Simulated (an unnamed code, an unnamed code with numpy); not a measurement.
# CsLiBr2 (invented, alpha-NaFeO2 type): photoexcited carriers and the lattice, part 2 of 2

Wanted: the softening of CsLiBr2 (invented, alpha-NaFeO2 type) under strong photoexcitation. The cell was relaxed beforehand at this level; its volume lies 3.3 % under that of the starting entry.

unnamed code; DFT PBEsol, scalar-relativistic, plane waves, PAW.

So far. Step 3 (Ground state, excited electrons 0 e/cell): At this level the gap is 3.88 eV on the k-mesh of the self-consistent run, which can miss the band edges. The relaxed cell has a = 4.305, c = 23.147 Å (conventional setting).

## 5. Self-consistent run, excited carriers

Contents of input.yaml:

```yaml
crystal:
  lattice:
    - [2.1523379804, 1.2426527369, 7.7157716421]
    - [-2.1523379804, 1.2426527369, 7.7157716421]
    - [0.0, -2.4853060002, 7.7157715573]
  atoms:
    - { symbol: Li, position: [1.0, 0.0, 0.0] }
    - { symbol: Cs, position: [0.5, 0.5, 0.5] }
    - { symbol: Br, position: [0.2718455759, 0.2718455759, 0.2718455759] }
    - { symbol: Br, position: [0.7281544241, 0.7281544241, 0.7281544241] }
kpoints:
  mp_grid: { grid: [9, 9, 9] }
hamiltonian:
  xc: pbesol
scf:
  occupations: { method: fermi_dirac, width: 0.05, conduction_electrons: 0.04 }
  n_extra_bands: 10
output:
  forces: true
  stress: true
  eigenvalues: true
  populations: true
```

Started as:

```
> dft run input.yaml --threads 4 --pin off --max-ram 8192MiB --backend cpu --events-out ev --progress --plain --runs-dir out
```

Numbers of over 12 decimals in the logs are rounded to 6 here.

What it wrote:

```text
[...]
Crystal: 4 atoms, lattice volume = 123.820 Å³
Basis set: ecut = 420 eV, 2431 PW (Γ), FFT grids on a1−a3, a2−a3, a3, exchange–correlation on 60×60×120 points (8 copies of the dense FFT grid, shifted against one another)
Bands: 24, of which v1, the nominal top of the filled ones, is band 13 counted from 1 (12 counted from 0)
Symmetry: 12 space group operations
[...]
k-point 2: bands = [... 9 lower, 1.7316, 1.7346, 2.2969, 2.3352, 7.4529, 8.0139, 8.9477, 9.6325, ... 7 higher]
  k-point 84: bands = [... 9 lower, 2.0070, 2.1418, 2.2259, 2.2262, 7.2720, 8.0395, 8.2959, 8.9653, ... 7 higher]
--- Löwdin populations: 4 sites ---
  site symbol       q [e]
     0     Li      2.3867
     1     Cs      8.2635
     2     Br      7.5915
     3     Br      7.5915
  spilling = 0.006416 (of n_electrons = 26.000000)
[key lines of the parts left out:]
SCF converged after 8 iterations
Free energy (F): -11267.885591 eV
Fermi energy:    4.661448 (holes 2.530845, electrons 6.792051) eV
P = ⅓ Tr σ = 0.1104 GPa (1.104 kbar)
```

It took 4 s on 4 threads of Intel Xeon Platinum 8488C (Sapphire Rapids), shared host; peak memory 0.59 GiB.

## 6. Phonons, excited electrons 0.04 e/cell

input.yaml, as its differences from that of step 5:

```diff
@@ -18,5 +18,5 @@
 output:
-  forces: true
-  stress: true
   eigenvalues: true
-  populations: true
+phonons:
+  method: fd
+  supercell: [1, 1, 1]
```

What it wrote:

```text
[...]
Crystal: 4 atoms, lattice volume = 123.820 Å³
Basis set: ecut = 420 eV, 2431 PW (Γ), exchange–correlation on 120×120×120 points (8 copies of the dense FFT grid, shifted against one another)
Bands: 24, of which v1, the nominal top of the filled ones, is band 13 counted from 1 (12 counted from 0)
Symmetry: 12 space group operations
k-points: 85 of 729
[...]
k-point 2: bands = [... 9 lower, 1.7316, 1.7345, 2.2969, 2.3352, 7.4529, 8.0140, 8.9477, 9.6325, ... 7 higher]
  k-point 84: bands = [... 9 lower, 2.0070, 2.1418, 2.2259, 2.2262, 7.2721, 8.0395, 8.2959, 8.9653, ... 7 higher]
[...]
ASR residual: 4.414e-4 → 0.000e0 eV/Å²; symmetrization residual: 2.142e-4 eV/Å²
  largest component of a force at the reference: 5.1e-2 eV/Å
  ASR residual per site (eV/Å²): 1.67e-4 2.22e-4 4.41e-4 4.41e-4
[...]
[key lines of the parts left out:]
SCF converged after 10 iterations
Free energy (F): -11267.885591 eV
Fermi energy:    4.661465 (holes 2.530816, electrons 6.792114) eV
```

It took 41 s on 4 threads; peak memory 1 GiB; 2.4 min of CPU time.

## 7. Self-consistent run, excited carriers

input.yaml, the sections that differ from step 6:

```yaml
scf:
  occupations: { method: fermi_dirac, width: 0.05, conduction_electrons: 0.16 }
  n_extra_bands: 10
output:
  forces: true
  stress: true
  eigenvalues: true
  populations: true
# crystal, kpoints, hamiltonian: as in step 6
# phonons: removed
```

What it wrote:

```text
[...]
Crystal: 4 atoms, lattice volume = 123.820 Å³
Basis set: ecut = 420 eV, 2431 PW (Γ), FFT grids on a1−a3, a2−a3, a3, exchange–correlation on 60×60×120 points (8 copies of the dense FFT grid, shifted against one another)
Bands: 24, of which v1, the nominal top of the filled ones, is band 13 counted from 1 (12 counted from 0)
Symmetry: 12 space group operations
[...]
k-point 2: bands = [... 9 lower, 1.6164, 1.6248, 2.1885, 2.2175, 7.4640, 7.9938, 8.9229, 9.6179, ... 7 higher]
  k-point 84: bands = [... 9 lower, 1.8862, 2.0330, 2.1097, 2.1128, 7.2836, 7.9756, 8.2296, 9.0309, ... 7 higher]
--- Löwdin populations: 4 sites ---
  site symbol       q [e]
     0     Li      2.3898
     1     Cs      8.2920
     2     Br      7.5506
     3     Br      7.5506
  spilling = 0.008345 (of n_electrons = 26.000000)
[key lines of the parts left out:]
SCF converged after 9 iterations
Free energy (F): -11267.346674 eV
Fermi energy:    4.683073 (holes 2.341152, electrons 7.024994) eV
P = ⅓ Tr σ = 0.1975 GPa (1.975 kbar)
```

Elapsed: 4.5 s, on 4 threads; peak memory 0.58 GiB; 15 s of CPU time.

The largest force, 0.19 eV/Å, shows that the atoms would still move at this level, mesh and basis.

## 8. Phonons, excited electrons 0.16 e/cell

input.yaml, as its differences from that of step 7:

```diff
@@ -18,5 +18,5 @@
 output:
-  forces: true
-  stress: true
   eigenvalues: true
-  populations: true
+phonons:
+  method: fd
+  supercell: [1, 1, 1]
```

What it wrote:

```text
[...]
Crystal: 4 atoms, lattice volume = 123.820 Å³
Basis set: ecut = 420 eV, 2431 PW (Γ), exchange–correlation on 120×120×120 points (8 copies of the dense FFT grid, shifted against one another)
Bands: 24, of which v1, the nominal top of the filled ones, is band 13 counted from 1 (12 counted from 0)
Symmetry: 12 space group operations
k-points: 85 of 729
[...]
k-point 2: bands = [... 9 lower, 1.6164, 1.6248, 2.1885, 2.2175, 7.4640, 7.9938, 8.9229, 9.6179, ... 7 higher]
  k-point 84: bands = [... 9 lower, 1.8862, 2.0329, 2.1097, 2.1128, 7.2836, 7.9755, 8.2296, 9.0309, ... 7 higher]
[...]
ASR residual: 4.093e-4 → 0.000e0 eV/Å²; symmetrization residual: 2.194e-4 eV/Å²
  largest component of a force at the reference: 1.9e-1 eV/Å
  ASR residual per site (eV/Å²): 2.83e-4 4.09e-4 5.56e-5 5.56e-5
[...]
[key lines of the parts left out:]
SCF converged after 12 iterations
Free energy (F): -11267.346674 eV
Fermi energy:    4.683036 (holes 2.341136, electrons 7.024936) eV
```

It took 42 s on 4 threads; peak memory 1 GiB; 2.5 min of CPU time.

## 9. Self-consistent run, excited carriers

input.yaml, the sections that differ from step 8:

```yaml
scf:
  occupations: { method: fermi_dirac, width: 0.05, conduction_electrons: 0.4 }
  n_extra_bands: 10
output:
  forces: true
  stress: true
  eigenvalues: true
  populations: true
# crystal, kpoints, hamiltonian: as in step 8
# phonons: removed
```

What it wrote:

```text
[...]
Crystal: 4 atoms, lattice volume = 123.820 Å³
Basis set: ecut = 420 eV, 2431 PW (Γ), FFT grids on a1−a3, a2−a3, a3, exchange–correlation on 60×60×120 points (8 copies of the dense FFT grid, shifted against one another)
Bands: 24, of which v1, the nominal top of the filled ones, is band 13 counted from 1 (12 counted from 0)
Symmetry: 12 space group operations
[...]
k-point 2: bands = [... 9 lower, 1.3759, 1.4079, 1.9644, 1.9786, 7.5268, 7.9723, 8.8780, 9.6025, ... 7 higher]
  k-point 84: bands = [... 9 lower, 1.6411, 1.8111, 1.8722, 1.8832, 7.3689, 7.8502, 8.1002, 9.1857, ... 7 higher]
--- Löwdin populations: 4 sites ---
  site symbol       q [e]
     0     Li      2.3957
     1     Cs      8.3195
     2     Br      7.4631
     3     Br      7.4631
  spilling = 0.013794 (of n_electrons = 26.000000)
[key lines of the parts left out:]
SCF converged after 9 iterations
Free energy (F): -11266.150036 eV
Fermi energy:    4.679902 (holes 2.052345, electrons 7.307460) eV
P = ⅓ Tr σ = 0.1838 GPa (1.838 kbar)
```

Elapsed: 4.4 s, on 4 threads; peak memory 0.58 GiB.

## 10. Phonons, excited electrons 0.4 e/cell

input.yaml, as its differences from that of step 9:

```diff
@@ -18,5 +18,5 @@
 output:
-  forces: true
-  stress: true
   eigenvalues: true
-  populations: true
+phonons:
+  method: fd
+  supercell: [1, 1, 1]
```

What it wrote:

```text
[...]
Crystal: 4 atoms, lattice volume = 123.820 Å³
Basis set: ecut = 420 eV, 2431 PW (Γ), exchange–correlation on 120×120×120 points (8 copies of the dense FFT grid, shifted against one another)
Bands: 24, of which v1, the nominal top of the filled ones, is band 13 counted from 1 (12 counted from 0)
Symmetry: 12 space group operations
k-points: 85 of 729
[...]
k-point 2: bands = [... 9 lower, 1.3758, 1.4078, 1.9644, 1.9786, 7.5268, 7.9722, 8.8779, 9.6024, ... 7 higher]
  k-point 84: bands = [... 9 lower, 1.6411, 1.8110, 1.8722, 1.8831, 7.3689, 7.8501, 8.1001, 9.1857, ... 7 higher]
[...]
ASR residual: 4.572e-4 → 0.000e0 eV/Å²; symmetrization residual: 1.795e-4 eV/Å²
  largest component of a force at the reference: 4.1e-1 eV/Å
  ASR residual per site (eV/Å²): 2.17e-4 4.57e-4 9.45e-5 9.45e-5
[...]
[key lines of the parts left out:]
SCF converged after 12 iterations
Free energy (F): -11266.150036 eV
Fermi energy:    4.679869 (holes 2.052309, electrons 7.307429) eV
```

It took 40 s on 4 threads; peak memory 1 GiB; 2.4 min of CPU time.

## 11. The series

This step: DFT PBEsol, scalar-relativistic, plane waves, PAW (unnamed code with numpy post-processing).

At the cell of the ground state; adiabatic phonons, no LO-TO term. Series, by row:

| x electrons a cell held in the conduction bands (e/cell) | carriers (cm^-3) | pressure change (GPa) | gap between the band sets (eV) | Fermi level - valence top (eV) | largest force component (eV/Å) | highest Γ mode (cm⁻¹) | lowest optical Γ mode (cm⁻¹) | lowest mode off Γ (cm⁻¹) |
| --- | --- | --- | --- | --- | --- | --- | --- | --- |
| 0 | 0 | 0 | 3.876 | - | 6.00e-4 | 241.5 | 65.5 | - |
| 0.04 | 3.23e20 | 0.106 | 3.896 | - | 0.0511 | 230.1 | 65.1 | - |
| 0.16 | 1.29e21 | 0.193 | 3.989 | - | 0.188 | 199.1 | 59.4 | - |
| 0.4 | 3.23e21 | 0.179 | 4.22 | - | 0.4079 | 145.9 | 47.1 | - |

The frequency by x electrons a cell held in the conduction bands:

| x electrons a cell held in the conduction bands (e/cell) | highest Γ mode (cm⁻¹) | lowest optical Γ mode (cm⁻¹) |
| --- | --- | --- |
| 0.000 | 242 | 65.5 |
| 0.040 | 230 | 65.1 |
| 0.160 | 199 | 59.4 |
| 0.400 | 146 | 47.1 |

## 12. Outcome

```json
{
 "x electrons a cell held in the conduction bands (e/cell), first and last": "0 and 0.4",
 "carriers (cm^-3), first and last": "0 and 3.23e21",
 "pressure change (GPa), first and last": "0 and 0.179",
 "gap between the band sets (eV), first and last": "3.876 and 4.22",
 "largest force component (eV/Å), first and last": "6.00e-4 and 0.4079",
 "highest Γ mode (cm⁻¹), first and last": "241.5 and 145.9",
 "lowest optical Γ mode (cm⁻¹), first and last": "65.5 and 47.1"
}
```

**Reading.** With 0.4 excited electrons a cell the highest zone-centre frequency falls by 39.6 %. The highest zone-centre frequency goes from 242 to 146 cm⁻¹ at the last point. At the last point the carriers raise the mean pressure on the clamped cell by 0.2 GPa. Frequencies are ranked by size, not followed by pattern, so where modes cross a single mode can soften far more than these figures show. In the members of the series only the zone centre was solved for the phonons. The ions stay at their ground-state places. The gap column is the Kohn–Sham value and leaves out the change in screened exchange among the carriers. Electrons and holes keep separate Fermi levels, as after a light pulse and before recombination. Spin–orbit coupling is left out, which can shift and split bands of the heavier elements. The structure was built on a prototype and is not known to exist; its stability against other structures was not tested.

[Launcher and loader lines and one remark on files are left out of these logs.]

[Logs are printed without paths, hosts, clocks, repeated set-up lines and the standing remarks that a program may print on its own settings, such as how far it seeks lower states.]

[Hosts, paths, dates, database ids (printed as entryN), source tags and the programs' standing remarks are cut or masked in the printed files.]
